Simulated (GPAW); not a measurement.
# Core-hole calculation of the Ni K edge in AlNi (Pm-3m)

How does the Ni K edge of AlNi (Pm-3m) move when the bonds are compressed or stretched?

Method: X-ray absorption from dipole matrix elements to empty bands, plane-wave PAW PBE, in GPAW 26.7.0.

The database entry behind the starting cell differs from later determinations by our own check (about 0.2 % short), so it need not match the best structure at ambient conditions.

## (1) The structure

The structure is cubic, space group Pm-3m (No. 221). Conventional cell: a = 2.881 Å, b = 2.881 Å, c = 2.881 Å, α = 90.00°, β = 90.00°, γ = 90.00°. Ni has 8 Al at 2.50 Å nearest. Nearest to Al lie 8 Ni at 2.50 Å. Farther neighbours are not listed.

Structure file:

```xyz
2
Lattice="2.8810 0.0000 0.0000 0.0000 2.8810 0.0000 0.0000 0.0000 2.8810" Properties=species:S:1:pos:R:3 pbc="T T T"
Ni    1.4405    1.4405    1.4405
Al    0.0000    0.0000    0.0000
```

## (2) Ground state of the crystal

A plain self-consistent run shows whether there is a gap and which moments survive; both decide the set-up of the core-hole run.

The input, scf.py:

```python
import numpy as np
from ase import Atoms
from ase.parallel import parprint, paropen
from gpaw import GPAW, PW, FermiDirac, Mixer, MixerDif, setup_paths
from gpaw.test import gen
setup_paths.insert(0, '.')
gen('Ni', name='nch1s', xcname='PBE', corehole=(1, 0, 0), write_xml=True)
from gpaw.mpi import world
world.barrier()

atoms = Atoms('NiAl',
    cell=[[2.881, 0, 0],
     [0, 2.881, 0],
     [0, 0, 2.881]],
    scaled_positions=[[0.5, 0.5, 0.5],
     [0, 0, 0]],
    magmoms=[2.0, 0.0],
    pbc=True)
atoms.calc = calc = GPAW(legacy_gpaw=True, mode=PW(430, force_complex_dtype=True), xc='PBE', setups={0: 'nch1s'},
    kpts={'size': (9, 9, 9), 'gamma': True}, occupations=FermiDirac(0.05),
    charge=0, mixer=MixerDif(0.05, 8, 50), maxiter=150,
    convergence={'density': 0.0001, 'eigenstates': 1e-6}, txt='scf.txt')
energy = atoms.get_potential_energy() + calc.get_reference_energy()
ef = calc.get_fermi_level()
out = dict(energy=energy, fermi=ef, forces=atoms.get_forces().tolist(), magmoms=atoms.get_magnetic_moments().tolist())
parprint(f'all-electron energy {energy:.4f} eV, Fermi level {ef:.4f} eV')
ev = np.array([[calc.get_eigenvalues(k, s) for k in range(len(calc.get_ibz_k_points()))] for s in range(calc.get_number_of_spins())])
out['homo'], out['lumo'], out['counts'] = ev[ev < ef].max(), ev[ev > ef].min(), sorted(set((ev < ef).sum((0, 2)).tolist()))
out['filled'] = (ev[:, 0] < ef).sum(1).tolist()
import json
with paropen('out.json', 'w') as f:
    json.dump(out, f)
```

Started as:

```
$ OMP_NUM_THREADS=1 mpirun -n 4 gpaw python scf.py
```

Numbers of over 12 decimals in the logs are rounded to 6 here.

The log of the run:

```text
Input parameters:
  convergence: {density: 0.0001,
                eigenstates: 1e-06}
  kpts: {gamma: True,
         size: (9, 9, 9)}
  maxiter: 150
  mixer: {backend: pulay,
          beta: 0.05,
          method: difference,
          nmaxold: 8,
          weight: 50}
  mode: {ecut: 430.0,
         force_complex_dtype: True,
         name: pw}
  occupations: {fixmagmom: False,
                name: fermi-dirac,
                width: 0.05}
  setups: {0: nch1s}
  xc: PBE

Initialize ...

[... PAW data sets ...]

Reference energy: -47971.422358  # eV

Spin-polarized calculation.
Initial magnetic moment: 2.000000

[... convergence settings ...]
Symmetries present (total): 48
  [... symmetry matrices ...]

729 k-points: 9 x 9 x 9 Monkhorst-Pack grid
35 k-points in the irreducible part of the Brillouin zone
       k-points in crystal coordinates                weights
   0:     0.00000000    0.00000000    0.00000000          1/729
   1:     0.11111111    0.00000000    0.00000000          6/729
   2:     0.11111111    0.11111111    0.00000000         12/729
   3:     0.11111111    0.11111111    0.11111111          8/729
   4:     0.22222222    0.00000000    0.00000000          6/729
   5:     0.22222222    0.11111111    0.00000000         24/729
   6:     0.22222222    0.11111111    0.11111111         24/729
   7:     0.22222222    0.22222222    0.00000000         12/729
   8:     0.22222222    0.22222222    0.11111111         24/729
   9:     0.22222222    0.22222222    0.22222222          8/729
          ...
  34:     0.44444444    0.44444444    0.44444444          8/729

Wave functions: Plane wave expansion
  Cutoff energy: 430.000 eV
  Number of coefficients (min, max): 461, 494
  Pulay-stress correction: 0.000000 eV/Ang^3 (de/decut=0.000000)
  Using FFTW library
  Wavefunction extrapolation:
    Improved wavefunction reuse through dual PAW basis

Occupation numbers: Fermi-Dirac:
  width: 0.0500  # eV

Eigensolver
   Davidson(niter=2)

Densities:
  Coarse grid: 14*14*14 grid
  Fine grid: 28*28*28 grid
  Total Charge: 0.000000

Density mixing:
  Method: difference
  Backend: pulay
  Linear mixing parameter: 0.05
  old densities: 8
  Width of damping distribution: 1.1
  Damping of long wavelength oscillations: 50

[... Hamiltonian set-up ...]
Number of atoms: 2
Number of atomic orbitals: 16
Number of bands in calculation: 16
Number of valence electrons: 19
Bands to converge: occupied

... initialized

Initializing position-dependent things.

Density initialized from atomic densities
Creating initial wave functions:
  16 bands from LCAO basis set

Positions:
   0 Ni     1.440500    1.440500    1.440500    ( 0.0000,  0.0000,  2.0000)
   1 Al     0.000000    0.000000    0.000000    ( 0.0000,  0.0000,  0.0000)

Unit cell:
           periodic     x           y           z      points  spacing
  1. axis:    yes    2.881000    0.000000    0.000000    14     0.2058
  2. axis:    yes    0.000000    2.881000    0.000000    14     0.2058
  3. axis:    yes    0.000000    0.000000    2.881000    14     0.2058

  Lengths:   2.881000   2.881000   2.881000
  Angles:   90.000000  90.000000  90.000000

Effective grid spacing dv^(1/3) = 0.2058

iter:   1   -11.798259                   +2.0046
iter:   2   -12.239749   -0.57  -1.48    +0.8691
iter:   3   -12.284764   -1.20  -1.52    +0.1751
iter:   4   -12.333410   -1.96  -1.56    +0.1396
iter:   5   -12.302626   -1.97  -1.72    +0.0568
iter:   6   -12.302025   -3.66  -2.26    +0.0114
iter:   7   -12.304403c  -3.66  -2.17    +0.0017
iter:   8   -12.304303c  -4.63  -3.10    -0.0009
iter:   9   -12.304331c  -6.16c -3.54    -0.0002
iter:  10   -12.304273c  -5.50  -3.29    +0.0003
iter:  11   -12.304272c  -8.23c -4.32c   +0.0002

Converged after 11 iterations.

Dipole moment: (-0.000000, -0.000000, -0.000000) |e|*Ang

Total magnetic moment: (0.000000, 0.000000, 0.000226)
Local magnetic moments:
   0 Ni ( 0.000000,  0.000000,  0.000262)
   1 Al ( 0.000000,  0.000000,  0.000008)

Energy contributions relative to reference atoms: (reference = -47971.422358)

Kinetic:        +12.807138
Potential:       -8.024525
External:        +0.000000
XC:             -17.194432
Entropy (-ST):   -0.006513
Local:           +0.110803
SIC:             +0.000000
--------------------------
Free energy:    -12.307529
Extrapolated:   -12.304272

Spin contamination: 0.000051 electrons
Showing only first 2 kpts
                      Up                     Down
 Kpt  Band  Eigenvalues  Occupancy  Eigenvalues  Occupancy
  0     7      7.52326    1.00000      7.52345    1.00000
  0     8      7.52326    1.00000      7.52345    1.00000
  0     9     14.50209    0.00000     14.50209    0.00000
  0    10     14.50209    0.00000     14.50209    0.00000

  1     7      7.42436    1.00000      7.42456    1.00000
  1     8      7.53353    1.00000      7.53373    1.00000
  1     9     12.67410    0.00000     12.67416    0.00000
  1    10     14.80411    0.00000     14.80411    0.00000

Fermi level: 9.06799

No gap
No difference between direct/indirect transitions

Forces in eV/Ang:
  0 Ni   -0.00000   -0.00000   -0.00000
  1 Al   -0.00000   -0.00000   -0.00000
Scalar-relativistic atomic PBE calculation for Ni (Nickel, Z=28)
Core hole in 1s state (1s occupation: 2.0)
600 radial gridpoints.
|------------------------------------------------|
|------------------------------------------------|
[... the atom generator's iteration count ...]

Energy contributions:
-------------------------
Kinetic:    +1540.929779
XC:           -63.221932
Potential:  -2997.953785
-------------------------
Total:      -1520.245939

state      eigenvalue         ekin         rmax
-----------------------------------------------
1s^2.0 :  -301.662818   390.204282        0.035
2s^2.0 :   -36.071156    72.699164        0.205
2p^6.0 :   -31.042670    70.832382        0.165
3s^2.0 :    -4.079976    15.945930        0.639
3p^6.0 :    -2.623679    13.987349        0.647
3d^8.0 :    -0.326137     8.968058        0.630
4s^2.0 :    -0.207324     1.284088        2.237
4p^0.0 :    -0.045048     0.515423        3.183
-----------------------------------------------
(units: Bohr and Hartree)

Generating PAW setup
Kinetic energy of the core from tauc = 1395.318382
Cutoffs:
rc(s)=2.200
rc(p)=2.280
rc(d)=2.150
rc(vbar)=2.220
rc(comp)=2.180
rc(nct)=2.280

Kinetic energy of the core states: 1382.693043
Charge: 0.0
Core electrons: 12.0
Valence electrons: 16.0
Pseudo-core charge: 0.042185
Shape function alpha=2.104
Pseudo-electron charge 4.261557
state    eigenvalue         norm
--------------------------------
4s(2) :    -0.207324     1.058068
*s    :     0.792676
3p(6) :    -2.623679     0.051383
4p(0) :    -0.045048     1.003472
3d(8) :    -0.326137     0.224367
*d    :     0.673863
--------------------------------

Diagonalizing with gridspacing h=0.050

state   all-electron     PAW
-------------------------------
4s:      -0.207324    -0.207563
3p:      -2.623679    -2.624413
3d:      -0.326137    -0.326889
*f:                    0.070702
-------------------------------
all-electron energy -47983.7266 eV, Fermi level 9.0680 eV
```

Run time: 5.1 s. Hardware: 4 MPI ranks of Arm Neoverse V2, shared host; peak memory 0.19 GiB; 20 s of CPU time.

The mesh shows no gap, so the system is treated as a metal and the core electron is put at the Fermi level (neutral cell).

## (3) Supercell without a hole, the energy reference

The photon energy needs a difference of total energies, so the cell and mesh of the coming hole run are first run without a hole.

Changes to scf.py since step 2:

```diff
@@ -10,12 +10,26 @@
 
-atoms = Atoms('NiAl',
-    cell=[[2.881, 0, 0],
-     [0, 2.881, 0],
-     [0, 0, 2.881]],
-    scaled_positions=[[0.5, 0.5, 0.5],
-     [0, 0, 0]],
-    magmoms=[2.0, 0.0],
+atoms = Atoms('Ni8Al8',
+    cell=[[5.762, 0, 0],
+     [0, 5.762, 0],
+     [0, 0, 5.762]],
+    scaled_positions=[[0.25, 0.25, 0.25],
+     [0.25, 0.25, 0.75],
+     [0.25, 0.75, 0.25],
+     [0.75, 0.25, 0.25],
+     [0.25, 0.75, 0.75],
+     [0.75, 0.25, 0.75],
+     [0.75, 0.75, 0.25],
+     [0.75, 0.75, 0.75],
+     [0, 0, 0],
+     [0, 0, 0.5],
+     [0, 0.5, 0],
+     [0.5, 0, 0],
+     [0, 0.5, 0.5],
+     [0.5, 0, 0.5],
+     [0.5, 0.5, 0],
+     [0.5, 0.5, 0.5]],
+    magmoms=[2.0, 2.0, 2.0, 2.0, 2.0, 2.0, 2.0, 2.0, 0.0, 0.0, 0.0, 0.0, 0.0, 0.0, 0.0, 0.0],
     pbc=True)
 atoms.calc = calc = GPAW(legacy_gpaw=True, mode=PW(430, force_complex_dtype=True), xc='PBE', setups={0: 'nch1s'},
-    kpts={'size': (9, 9, 9), 'gamma': True}, occupations=FermiDirac(0.05),
+    kpts={'size': (4, 4, 4), 'gamma': True}, occupations=FermiDirac(0.1),
     charge=0, mixer=MixerDif(0.05, 8, 50), maxiter=150,
```

The log of the run:

```text
Input parameters:
  convergence: {density: 0.0001,
                eigenstates: 1e-06}
  kpts: {gamma: True,
         size: (4, 4, 4)}
  maxiter: 150
  mixer: {backend: pulay,
          beta: 0.05,
          method: difference,
          nmaxold: 8,
          weight: 50}
  mode: {ecut: 430.0,
         force_complex_dtype: True,
         name: pw}
  occupations: {fixmagmom: False,
                name: fermi-dirac,
[...]
*s    :     0.792676
3p(6) :    -2.623679     0.051383
4p(0) :    -0.045048     1.003472
3d(8) :    -0.326137     0.224367
*d    :     0.673863
--------------------------------

Diagonalizing with gridspacing h=0.050

state   all-electron     PAW
-------------------------------
4s:      -0.207324    -0.207563
3p:      -2.623679    -2.624413
3d:      -0.326137    -0.326889
*f:                    0.070702
-------------------------------
all-electron energy -383869.8086 eV, Fermi level 9.0098 eV
[key lines of the parts left out:]
Converged after 14 iterations.
Dipole moment: (-0.000117, -0.000117, -0.000117) |e|*Ang
Free energy:    -98.571470
Fermi level: 9.00975
```

Run time: 91 s. Hardware: 4 MPI ranks; peak memory 0.46 GiB; 6 min of CPU time.

Reference energy: -383869.809 eV with the cores included.

(Part 1 of 4 ends here.)

[Banner, clock and machine lines of the logs are left out without a mark of their own.]

[Logs are printed without paths, hosts, clocks, repeated set-up lines and the standing remarks that a program may print on its own settings, such as how far it seeks lower states.]

[Hosts, paths, dates, database ids (printed as entryN), source tags and the programs' standing remarks are cut or masked in the printed files.]

[Lists of maxima count a maximum above −3 eV only where it reaches 4 % of the highest in the window and stands out from its surroundings by 2 % of it (1.5 % where it reaches 55 %); shoulders and weaker maxima are passed over, and of the rest the first, up to two pre-edge ones and the few strongest are named.]
